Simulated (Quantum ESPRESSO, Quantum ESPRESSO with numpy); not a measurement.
# Band extrema and thermoelectric coefficients of AlN (2H polytype, cell built by hand), part 6 of 6

How do electrons and holes move in AlN (2H polytype, cell built by hand)? Find the band edges, their curvature and the transport coefficients against doping.

Quantum ESPRESSO 7.5; DFT PBEsol, scalar-relativistic, plane waves, GBRV ultrasoft pseudopotentials.

So far. Step 4 (Ground state): At this level the gap is 4.08 eV on the k-mesh of the self-consistent run, which can miss the band edges. Step 6 (Bands along a path): On this path the gap is direct, 4.08 eV, with the valence top at Γ and the conduction bottom at Γ. The relaxed cell has a = 3.115, c = 4.988 Å (conventional setting).

## 9. Effective masses

Central differences along 13 directions give the curvature at each extremum. Two step lengths are used, which the caption names.

bands.in reads:

```
 &control
  verbosity = 'high'
    calculation='bands',
    prefix='x',
    outdir='./tmp',
    pseudo_dir='./pseudo',
 /
 &system
  nbnd = 18
    ibrav=0,
    nat=4,
    ntyp=2,
    ecutwfc=45.0,
    ecutrho=270.0,
    occupations='fixed',
 /
 &electrons
  diago_full_acc = .true.
  diago_thr_init = 1.0d-9
    conv_thr=1.0d-12,
    mixing_beta=0.7,
    electron_maxstep=100,
 /
ATOMIC_SPECIES
 Al     26.9815  Al.upf
 N      14.0070  N.upf
CELL_PARAMETERS angstrom
     3.114934814    0.000000000    0.000000000
    -1.557467407    2.697612680    0.000000000
     0.000000000    0.000000000    4.988432695
ATOMIC_POSITIONS crystal
 Al     0.333333333   0.666666667  -0.003393987
 Al     0.666666667   0.333333333   0.496606013
 N      0.333333333   0.666666667   0.378393987
 N      0.666666667   0.333333333   0.878393987
K_POINTS crystal
 212
   0.000000000  0.000000000  0.000000000 1
   0.003966058 -0.001983029  0.000000000 1
   0.000000000  0.003434707  0.000000000 1
   0.000000000  0.000000000  0.006351470 1
   0.002804427  0.001026491  0.000000000 1
   0.002804427 -0.003830918  0.000000000 1
   0.002804427 -0.001402213  0.004491167 1
   0.002804427 -0.001402213 -0.004491167 1
      [... 204 more points cut here ...]
```

The run is started by

```
OMP_NUM_THREADS=1 mpirun -n 4 pw.x -nk 4 -in bands.in > bands.out
```

The program printed:

```text
[banner, memory and clock lines left out]
Program PWSCF v.7.5

     Atomic positions and unit cell read from directory:
     ./tmp/x.save/

     Message from routine setup:
     using ibrav=0 with symmetry is DISCOURAGED, use correct ibrav instead

     G-vector sticks info

     bravais-lattice index     =            0
     lattice parameter (alat)  =       5.8864  a.u.
     unit-cell volume          =     282.8716 (a.u.)^3
     number of atoms/cell      =            4
     number of atomic types    =            2
     number of electrons       =        16.00
     number of Kohn-Sham states=           18
     kinetic-energy cutoff     =      45.0000  Ry
     charge density cutoff     =     270.0000  Ry
     Exchange-correlation= SLA  PW   PSX  PSC
                           (   1   4  10   8   0   0   0)

     celldm(1)=   5.886374  celldm(2)=   0.000000  celldm(3)=   0.000000
     celldm(4)=   0.000000  celldm(5)=   0.000000  celldm(6)=   0.000000

     crystal axes: (cart. coord. in units of alat)
               a(1) = (   1.000000   0.000000   0.000000 )
               a(2) = (  -0.500000   0.866025   0.000000 )
               a(3) = (   0.000000   0.000000   1.601457 )

     reciprocal axes: (cart. coord. in units 2 pi/alat)
               b(1) = (  1.000000  0.577350 -0.000000 )
               b(2) = (  0.000000  1.154701  0.000000 )
               b(3) = (  0.000000 -0.000000  0.624432 )

     PseudoPot. # 1 for Al read from file:
     ./pseudo/Al.upf
     Pseudo is Ultrasoft + core correction, Zval =  3.0
     Using radial grid of  893 points,  3 beta functions with:
                l(1) =   0
                l(2) =   1
                l(3) =   2
     Q(r) pseudized with  8 coefficients,  rinner =    0.900   0.900   0.900
                                                       0.900   0.900

     PseudoPot. # 2 for N  read from file:
     ./pseudo/N.upf
     Pseudo is Ultrasoft + core correction, Zval =  5.0
     Using radial grid of  729 points,  4 beta functions with:
                l(1) =   0
                l(2) =   0
                l(3) =   1
                l(4) =   1
     Q(r) pseudized with  8 coefficients,  rinner =    0.900   0.900   0.900

     atomic species   valence    mass     pseudopotential
     Al                3.00    26.98150     Al( 1.00)
     N                 5.00    14.00700     N ( 1.00)

     12 Sym. Ops. (no inversion) found ( 6 have fractional translation)

   Cartesian axes

     site n.     atom                  positions (alat units)
         1        Al     tau(   1) = (  -0.0000000   0.5773503  -0.0054353  )
         2        Al     tau(   2) = (   0.5000000   0.2886751   0.7952929  )
         3        N      tau(   3) = (  -0.0000000   0.5773503   0.6059815  )
         4        N      tau(   4) = (   0.5000000   0.2886751   1.4067098  )

   Crystallographic axes

     site n.     atom                  positions (cryst. coord.)
         1        Al     tau(   1) = (  0.3333333  0.6666667 -0.0033940  )
         2        Al     tau(   2) = (  0.6666667  0.3333333  0.4966060  )
         3        N      tau(   3) = (  0.3333333  0.6666667  0.3783940  )
         4        N      tau(   4) = (  0.6666667  0.3333333  0.8783940  )

     number of k points=   212
                       cart. coord. in units 2pi/alat
        k(    1) = (   0.0000000   0.0000000   0.0000000), wk =   0.0094340
        k(    2) = (   0.0039661   0.0000000   0.0000000), wk =   0.0094340
        k(    3) = (   0.0000000   0.0039661   0.0000000), wk =   0.0094340
        k(    4) = (   0.0000000   0.0000000   0.0039661), wk =   0.0094340
        k(    5) = (   0.0028044   0.0028044   0.0000000), wk =   0.0094340
        k(    6) = (   0.0028044  -0.0028044   0.0000000), wk =   0.0094340
        [...]

                       cryst. coord.
        k(    1) = (   0.0000000   0.0000000   0.0000000), wk =   0.0094340
        k(    2) = (   0.0039661  -0.0019830   0.0000000), wk =   0.0094340
        k(    3) = (   0.0000000   0.0034347   0.0000000), wk =   0.0094340
        k(    4) = (   0.0000000   0.0000000   0.0063515), wk =   0.0094340
        k(    5) = (   0.0028044   0.0010265   0.0000000), wk =   0.0094340
        k(    6) = (   0.0028044  -0.0038309   0.0000000), wk =   0.0094340
        [...]

     Dense  grid:    21229 G-vectors     FFT dimensions: (  32,  32,  50)

     Smooth grid:    11585 G-vectors     FFT dimensions: (  25,  25,  48)

     Dynamical RAM for                 wfc:       0.40 MB

     Dynamical RAM for     wfc (w. buffer):       0.40 MB

     Dynamical RAM for           str. fact:       0.65 MB

     Dynamical RAM for           local pot:       0.00 MB

     Dynamical RAM for          nlocal pot:       0.75 MB

     Dynamical RAM for                qrad:       1.26 MB

     Dynamical RAM for          rho,v,vnew:       2.14 MB

     Dynamical RAM for           G-vectors:       1.30 MB

     Dynamical RAM for          h,s,v(r/c):       0.06 MB

     Dynamical RAM for          <psi|beta>:       0.01 MB

     Dynamical RAM for                 psi:       0.79 MB

     Dynamical RAM for                hpsi:       0.79 MB

     Dynamical RAM for                spsi:       0.79 MB

     Dynamical RAM for      wfcinit/wfcrot:       0.80 MB

     Dynamical RAM for           addusdens:       5.26 MB

     The potential is recalculated from file :
     ./tmp/x.save/charge-density

     Starting wfcs are   16 randomized atomic wfcs +    2 random wfcs

     Band Structure Calculation
     Davidson diagonalization with overlap

     Computing kpt #:     1  of    53 on this pool

     Computing kpt #:     2  of    53 on this pool

     Computing kpt #:     3  of    53 on this pool

     Computing kpt #:     4  of    53 on this pool

     Computing kpt #:     5  of    53 on this pool

     Computing kpt #:     6  of    53 on this pool

     Computing kpt #:     7  of    53 on this pool

     Computing kpt #:     8  of    53 on this pool

     Computing kpt #:     9  of    53 on this pool

     Computing kpt #:    10  of    53 on this pool

     Computing kpt #:    11  of    53 on this pool

     Computing kpt #:    12  of    53 on this pool

     Computing kpt #:    13  of    53 on this pool

     Computing kpt #:    14  of    53 on this pool

     Computing kpt #:    15  of    53 on this pool

     Computing kpt #:    16  of    53 on this pool

[...]
Computing kpt #:    46  of    53 on this pool

     Computing kpt #:    47  of    53 on this pool

     Computing kpt #:    48  of    53 on this pool

     Computing kpt #:    49  of    53 on this pool

     Computing kpt #:    50  of    53 on this pool

     Computing kpt #:    51  of    53 on this pool

     Computing kpt #:    52  of    53 on this pool

     Computing kpt #:    53  of    53 on this pool

     ethr =  1.00E-09,  avg # of iterations = 29.8

     End of band structure calculation

          k = 0.0000 0.0000 0.0000 (  1437 PWs)   bands (ev):

    -8.1955  -5.9952   0.9088   6.1223   6.1223   6.7940   6.7940   7.0073
    11.0830  13.4895  17.4604  17.9496  17.9496  19.8461  19.9116  19.9116
    21.3074  21.3074

          k = 0.0040 0.0000 0.0000 (  1443 PWs)   bands (ev):

    -8.1953  -5.9951   0.9090   6.1215   6.1220   6.7932   6.7940   7.0072
    11.0838  13.4902  17.4598  17.9483  17.9500  19.8463  19.9111  19.9118
    21.2967  21.3065

          k = 0.0000 0.0040 0.0000 (  1441 PWs)   bands (ev):

    -8.1953  -5.9951   0.9090   6.1215   6.1220   6.7932   6.7940   7.0072
    11.0838  13.4902  17.4598  17.9483  17.9500  19.8463  19.9111  19.9118
    21.2967  21.3065

          k = 0.0000 0.0000 0.0040 (  1443 PWs)   bands (ev):

    -8.1953  -5.9956   0.9094   6.1223   6.1223   6.7939   6.7939   7.0062
    11.0838  13.4896  17.4601  17.9495  17.9495  19.8445  19.9109  19.9109
    21.3081  21.3081

     [... levels at further points cut ...]
          k = 0.0086-0.0086-0.0086 (  1442 PWs)   bands (ev):

    -8.1933  -5.9960   0.9132   6.1155   6.1205   6.7859   6.7935   7.0021
    11.0945  13.4965  17.4531  17.9373  17.9534  19.8400  19.9039  19.9107
    21.2352  21.3019

     XML data file, pseudopotentials, collected wavefunctions
```

Elapsed: 10 s, on 4 MPI ranks of Intel Xeon at 2.70GHz, shared host; peak memory 0.08 GiB; 39 s of CPU time.

This step gave:

```yaml
gap: 4.076 eV
least_direct_gap_at_the_extrema: 4.076 eV
```

Principal masses from central differences at 0.008 and 0.03 1/Å; none where several bands meet, where no mass tensor could be fitted or where the gap at the point is too small for a parabola; 0.04 and 0.08 1/Å away from Γ, extrapolated to zero step, since the plane-wave count jumps with k. Band extrema:

```csv
band,point,k1,k2,k3,valleys in the zone,degeneracy,E - E_VBM (eV),direct gap there (eV),m1 (m_e),m2 (m_e),m3 (m_e),DOS mass of one valley (m_e),conductivity mass (m_e),non-parabolicity (1/eV)
conduction,Γ,0,0,0,1,1,4.076,4.076,0.287,0.299,0.299,0.295,0.295,-
conduction,"(0,-0.5,0.34)",0,0.5,0.3369,6,1,4.798,5.908,0.393,0.432,0.831,0.521,0.495,-
conduction,K,0.3333,0.3333,0,2,1,4.879,7.319,0.39,0.631,0.631,0.538,0.523,-
valence,Γ,0,0,0,1,1,0,4.076,0.241,4.44,4.44,1.68,0.652,-
```

Cartesian directions of the cell. Directional masses, by row:

```
      band          point  branch from the edge  offset from the edge (eV)  m along 100 (m_e)  m along 010 (m_e)  m along 001 (m_e)  m along 110 (m_e)  m along 101 (m_e)  m along 011 (m_e)  m along 111 (m_e)
conduction              Γ                     1                          0              0.299              0.299              0.287              0.299              0.293              0.293              0.295
conduction  (0,-0.5,0.34)                     1                          0              0.432              0.831              0.393              0.569              0.411              0.533              0.495
conduction              K                     1                          0              0.631              0.631               0.39              0.631              0.482              0.482              0.523
   valence              Γ                     1                          0               4.23               4.22               0.24               4.23              0.455              0.455              0.662
```

The refined gap is 4.076 eV, within a few meV of the value on the ground-state mesh.

## 10. Boltzmann transport at constant relaxation time

Boltzmann transport with one relaxation time: doping only moves the chemical potential, and τ drops out of the Seebeck and Hall coefficients.

This step: DFT PBEsol, scalar-relativistic, plane waves, GBRV ultrasoft pseudopotentials (Quantum ESPRESSO with numpy post-processing).

This step gave:

| Quantity | Value |
| --- | --- |
| hole density-of-states mass at 300 K | 1.7 m_e, all valleys |
| electron density-of-states mass at 300 K | 0.305 m_e, all valleys; rough where light |
| gap used | 4.076 eV |

Rigid bands, constant relaxation time; rows that the mesh does not resolve are left out; y agrees with x. Transport, by row, the first 40 of 47 rows:

| T (K) | doping (cm^-3, + holes) | mu - E_VBM (eV) | S x (uV/K) | S z (uV/K) | sigma/tau x (1/(Ω m s)) | sigma/tau z (1/(Ω m s)) | kappa_e/tau x (W/(m K s)) | kappa_e/tau z (W/(m K s)) | S² sigma/tau x (W/(m K² s)) | S² sigma/tau z (W/(m K² s)) | R_H, B along z (cm³/C) | Lorenz number (1e-8 V²/K²) | conductivity mass (m_e) | minority/majority carriers | mean S with tau ~ 1/DOS (uV/K) |
| --- | --- | --- | --- | --- | --- | --- | --- | --- | --- | --- | --- | --- | --- | --- | --- |
| 300 | -1.00e21 | 4.862 | -34.5 | -46.7 | 5.56e19 | 7.56e19 | 4.29e14 | 5.66e14 | 6.62e10 | 1.65e11 | -0.00622 | 2.54 | 0.453 | 1.20e-83 | 16.6 |
| 300 | -3.00e20 | 4.552 | -21.7 | -22.9 | 2.13e19 | 2.26e19 | 1.53e14 | 1.66e14 | 1.01e10 | 1.19e10 | -0.0208 | 2.42 | 0.389 | 6.30e-78 | -11.9 |
| 300 | -1.00e20 | 4.318 | -43.3 | -43.8 | 8.08e18 | 8.47e18 | 5.68e13 | 5.92e13 | 1.52e10 | 1.63e10 | -0.0624 | 2.34 | 0.343 | 1.60e-73 | -25.5 |
| 300 | -3.00e19 | 4.184 | -89.9 | -91.2 | 2.61e18 | 2.66e18 | 1.70e13 | 1.74e13 | 2.11e10 | 2.21e10 | -0.207 | 2.17 | 0.322 | 9.70e-71 | -61.5 |
| 300 | -3.00e18 | 4.073 | -250.1 | -249.7 | 2.69e17 | 2.74e17 | 1.54e12 | 1.57e12 | 1.68e10 | 1.71e10 | -2.09 | 1.91 | 0.312 | 6.90e-68 | -211.2 |
| 300 | -1.00e18 | 4.041 | -341 | -340.7 | 8.99e16 | 9.16e16 | 5.04e11 | 5.15e11 | 1.05e10 | 1.06e10 | -6.27 | 1.87 | 0.312 | 7.30e-67 | -300.3 |
| 300 | -1.00e17 | 3.979 | -537.7 | -537.5 | 9.00e15 | 9.17e15 | 5.01e10 | 5.11e10 | 2.60e9 | 2.65e9 | -62.7 | 1.86 | 0.311 | 7.90e-65 | -496.1 |
| 300 | 1.00e17 | 0.1634 | 778.2 | 738 | 7.82e14 | 6.92e15 | 4.97e9 | 3.19e10 | 4.74e8 | 3.77e9 | 62.9 | 1.64 | 0.996 | 8.00e-65 | 694.8 |
| 300 | 1.00e18 | 0.1037 | 579.9 | 539.7 | 7.82e15 | 6.91e16 | 4.98e10 | 3.19e11 | 2.63e9 | 2.01e10 | 6.29 | 1.64 | 0.997 | 7.90e-67 | 496.6 |
| 300 | 3.00e18 | 0.075 | 485.5 | 445.4 | 2.35e16 | 2.07e17 | 1.50e11 | 9.56e11 | 5.54e9 | 4.10e10 | 2.1 | 1.65 | 0.999 | 8.70e-68 | 402.3 |
| 300 | 1.00e19 | 0.0428 | 382.8 | 342.8 | 7.84e16 | 6.83e17 | 5.02e11 | 3.19e12 | 1.15e10 | 8.02e10 | 0.628 | 1.66 | 1.01 | 7.50e-69 | 300 |
| 300 | 3.00e19 | 0.0115 | 291.1 | 251.2 | 2.37e17 | 1.99e18 | 1.53e12 | 9.54e12 | 2.00e10 | 1.26e11 | 0.209 | 1.7 | 1.03 | 7.40e-70 | 209.4 |
| 300 | 1.00e20 | -0.0297 | 196.8 | 157.5 | 8.02e17 | 6.11e18 | 5.39e12 | 3.14e13 | 3.11e10 | 1.52e11 | 0.0625 | 1.82 | 1.1 | 4.50e-71 | 119 |
| 300 | 3.00e20 | -0.0835 | 126.6 | 87.1 | 2.46e18 | 1.52e19 | 1.83e13 | 8.87e13 | 3.95e10 | 1.15e11 | 0.0207 | 2.08 | 1.26 | 1.90e-72 | 53.6 |
| 300 | 1.00e21 | -0.177 | 93.3 | 42.5 | 8.67e18 | 3.25e19 | 7.33e13 | 2.30e14 | 7.55e10 | 5.86e10 | 0.00678 | 2.52 | 1.7 | 1.50e-74 | -2.4 |
| 600 | -1.00e21 | 4.841 | -64.2 | -80.6 | 5.52e19 | 7.40e19 | 9.17e14 | 1.18e15 | 2.27e11 | 4.82e11 | -0.00624 | 2.72 | 0.458 | 4.00e-42 | 40.9 |
| 600 | -3.00e20 | 4.544 | -46 | -49.2 | 2.10e19 | 2.26e19 | 3.11e14 | 3.50e14 | 4.46e10 | 5.47e10 | -0.0209 | 2.5 | 0.392 | 4.20e-39 | -16.9 |
| 600 | -1.00e20 | 4.308 | -83.5 | -85.3 | 7.94e18 | 8.32e18 | 1.05e14 | 1.10e14 | 5.53e10 | 6.06e10 | -0.0626 | 2.2 | 0.349 | 1.20e-36 | -52.7 |
| 600 | -3.00e19 | 4.163 | -155 | -157.1 | 2.53e18 | 2.61e18 | 3.02e13 | 3.15e13 | 6.09e10 | 6.44e10 | -0.208 | 1.99 | 0.33 | 6.60e-35 | -115.4 |
| 600 | -1.00e19 | 4.079 | -238 | -239.7 | 8.62e17 | 8.82e17 | 9.73e12 | 1.02e13 | 4.88e10 | 5.07e10 | -0.625 | 1.9 | 0.325 | 1.00e-33 | -194.5 |
| 600 | -3.00e18 | 4.007 | -337.3 | -338.8 | 2.60e17 | 2.66e17 | 2.87e12 | 3.00e12 | 2.96e10 | 3.05e10 | -2.08 | 1.85 | 0.322 | 1.40e-32 | -292.2 |
| 600 | -1.00e18 | 3.947 | -430.6 | -432.1 | 8.69e16 | 8.89e16 | 9.53e11 | 9.94e11 | 1.61e10 | 1.66e10 | -6.25 | 1.84 | 0.322 | 1.30e-31 | -385.1 |
| 600 | -1.00e17 | 3.827 | -628.4 | -629.9 | 8.70e15 | 8.89e15 | 9.51e10 | 9.92e10 | 3.44e9 | 3.53e9 | -62.6 | 1.83 | 0.322 | 1.30e-29 | -582.7 |
| 600 | 1.00e17 | 0.3889 | 912.9 | 834.2 | 8.45e14 | 4.75e15 | 1.48e10 | 4.60e10 | 7.04e8 | 3.31e9 | 69.1 | 1.95 | 1.31 | 1.30e-29 | 783.5 |
| 600 | 1.00e18 | 0.2698 | 714.5 | 635.9 | 8.45e15 | 4.75e16 | 1.48e11 | 4.60e11 | 4.31e9 | 1.92e10 | 6.91 | 1.95 | 1.31 | 1.30e-31 | 585.2 |
| 600 | 3.00e18 | 0.2128 | 620 | 541.3 | 2.54e16 | 1.42e17 | 4.44e11 | 1.38e12 | 9.75e9 | 4.17e10 | 2.3 | 1.96 | 1.31 | 1.50e-32 | 490.6 |
| 600 | 1.00e19 | 0.15 | 516.9 | 438.1 | 8.46e16 | 4.72e17 | 1.48e12 | 4.59e12 | 2.26e10 | 9.06e10 | 0.692 | 1.96 | 1.32 | 1.30e-33 | 387.3 |
| 600 | 3.00e19 | 0.0915 | 423.8 | 344.8 | 2.54e17 | 1.40e18 | 4.46e12 | 1.37e13 | 4.57e10 | 1.66e11 | 0.231 | 1.98 | 1.33 | 1.40e-34 | 294 |
| 600 | 1.00e20 | 0.0236 | 325.7 | 246 | 8.54e17 | 4.43e18 | 1.51e13 | 4.54e13 | 9.06e10 | 2.68e11 | 0.07 | 2.05 | 1.38 | 1.10e-35 | 194.6 |
| 600 | 3.00e20 | -0.0477 | 245.9 | 164.6 | 2.61e18 | 1.17e19 | 4.62e13 | 1.32e14 | 1.58e11 | 3.18e11 | 0.024 | 2.21 | 1.5 | 9.50e-37 | 110.9 |
| 600 | 1.00e21 | -0.148 | 180.2 | 101.2 | 9.21e18 | 2.85e19 | 1.53e14 | 3.90e14 | 2.99e11 | 2.92e11 | 0.00792 | 2.47 | 1.8 | 4.10e-38 | 38.2 |
| 900 | -1.00e21 | 4.81 | -91.2 | -107.6 | 5.43e19 | 7.21e19 | 1.43e15 | 1.78e15 | 4.52e11 | 8.34e11 | -0.00629 | 2.85 | 0.468 | 4.90e-28 | 39.4 |
| 900 | -3.00e20 | 4.524 | -77.6 | -87.7 | 2.06e19 | 2.26e19 | 5.02e14 | 6.10e14 | 1.24e11 | 1.74e11 | -0.021 | 2.82 | 0.398 | 6.40e-26 | -22.6 |
| 900 | -1.00e20 | 4.29 | -120.6 | -124.7 | 7.74e18 | 8.16e18 | 1.53e14 | 1.71e14 | 1.13e11 | 1.27e11 | -0.0629 | 2.24 | 0.358 | 4.00e-24 | -77.8 |
| 900 | -3.00e19 | 4.128 | -202.2 | -205.6 | 2.45e18 | 2.54e18 | 4.36e13 | 4.73e13 | 1.00e11 | 1.08e11 | -0.209 | 2.01 | 0.341 | 1.10e-22 | -155.8 |
| 900 | -1.00e19 | 4.021 | -289.7 | -292.8 | 8.30e17 | 8.58e17 | 1.42e13 | 1.53e13 | 6.97e10 | 7.36e10 | -0.627 | 1.93 | 0.336 | 1.30e-21 | -241.4 |
| 900 | -3.00e18 | 3.92 | -390.9 | -393.9 | 2.50e17 | 2.59e17 | 4.22e12 | 4.55e12 | 3.83e10 | 4.01e10 | -2.09 | 1.9 | 0.334 | 1.60e-20 | -341.8 |
| 900 | -1.00e18 | 3.833 | -484.8 | -487.7 | 8.36e16 | 8.63e16 | 1.40e12 | 1.51e12 | 1.97e10 | 2.05e10 | -6.27 | 1.89 | 0.333 | 1.40e-19 | -435.4 |
| 900 | -1.00e17 | 3.653 | -682.9 | -685.8 | 8.37e15 | 8.64e15 | 1.40e11 | 1.51e11 | 3.90e9 | 4.06e9 | -62.7 | 1.89 | 0.333 | 1.50e-17 | -633.4 |
| 900 | 1.00e17 | 0.6469 | 1009 | 911.5 | 9.20e14 | 3.38e15 | 2.37e10 | 5.99e10 | 9.37e8 | 2.81e9 | 77.7 | 2.28 | 1.62 | 1.50e-17 | 846.1 |

Mean of the diagonal. Table of Seebeck coefficient by p-type doping:

```csv
p-type doping (cm^-3),300 K (μV/K),600 K (μV/K),900 K (μV/K)
1.0e17,765,887,976
1.0e18,566,688,778
3.0e18,472,594,684
1.0e19,370,491,580
3.0e19,278,398,486
1.0e20,184,299,385
3.0e20,113,219,298
1.0e21,76.4,154,216
```

Density of states against energy, zero at the valence-band maximum; read off at these points:

```csv
energy (eV),density of states (states/eV/cell)
-1.40,2.82
-1.20,3.81
-1.00,4.44
-0.86,5.11
-0.80,3.76
-0.60,2.49
-0.40,1.57
-0.20,0.563
0.00,0.0425
0.20,0
0.40,0
0.60,0
0.80,0
1.00,0
1.20,0
1.40,0
1.60,0
1.80,0
2.00,0
2.20,0
2.40,0
2.60,0
2.80,0
3.00,0
3.20,0
3.40,0
3.60,0
3.80,0
4.00,0
4.20,0.0175
4.40,0.0330
4.60,0.0485
4.80,0.152
5.00,0.467
5.20,0.825
5.40,1.33
```

Settings: bands on 18×18×8 points, 1206 star functions (5 a point), sums on 99×99×55; no shift of the gap.

The thermal density-of-states mass of electrons, 0.30 mₑ, agrees with 0.29 mₑ from the curvature and the valley count.

## 11. What came out

```json
{"gap": "4.076 eV, direct", "valence-band maximum": "Γ", "conduction-band minimum": "Γ", "electron masses (mₑ)": "0.287, 0.299, 0.299", "hole masses (mₑ)": "0.241, 4.44, 4.44", "Seebeck coefficient at 300 K, p-type 1e19 cm⁻³ (x, y, z)": "383, 383, 343 µV/K"}
```

What this shows: AlN (2H polytype, cell built by hand) has a direct gap of 4.08 eV at this level, from Γ to Γ, with conductivity masses of 0.29 mₑ (from the curvature) for electrons and 0.65 mₑ for holes. The conduction valley is nearly isotropic. At 1e20 cm⁻³ and 300 K the power factor over τ is larger for holes, by a factor of 4.6; equal relaxation times are assumed, which favours heavy bands. Between 1e17 and 1e18 cm⁻³ the Seebeck coefficient of holes falls by 198 µV/K, the (k/e) ln 10 = 198 µV/K a decade of a non-degenerate gas. Semilocal functionals usually give gaps that are too small, and light masses that are too light along with them. The cell was built by hand with ideal stacking and relaxed free-standing, without a substrate.

[Launcher and loader lines and one remark on files are left out of these logs.]

[Logs are printed without paths, hosts, clocks, repeated set-up lines and the standing remarks that a program may print on its own settings, such as how far it seeks lower states.]

[Hosts, paths, dates, database ids (printed as entryN), source tags and the programs' standing remarks are cut or masked in the printed files.]
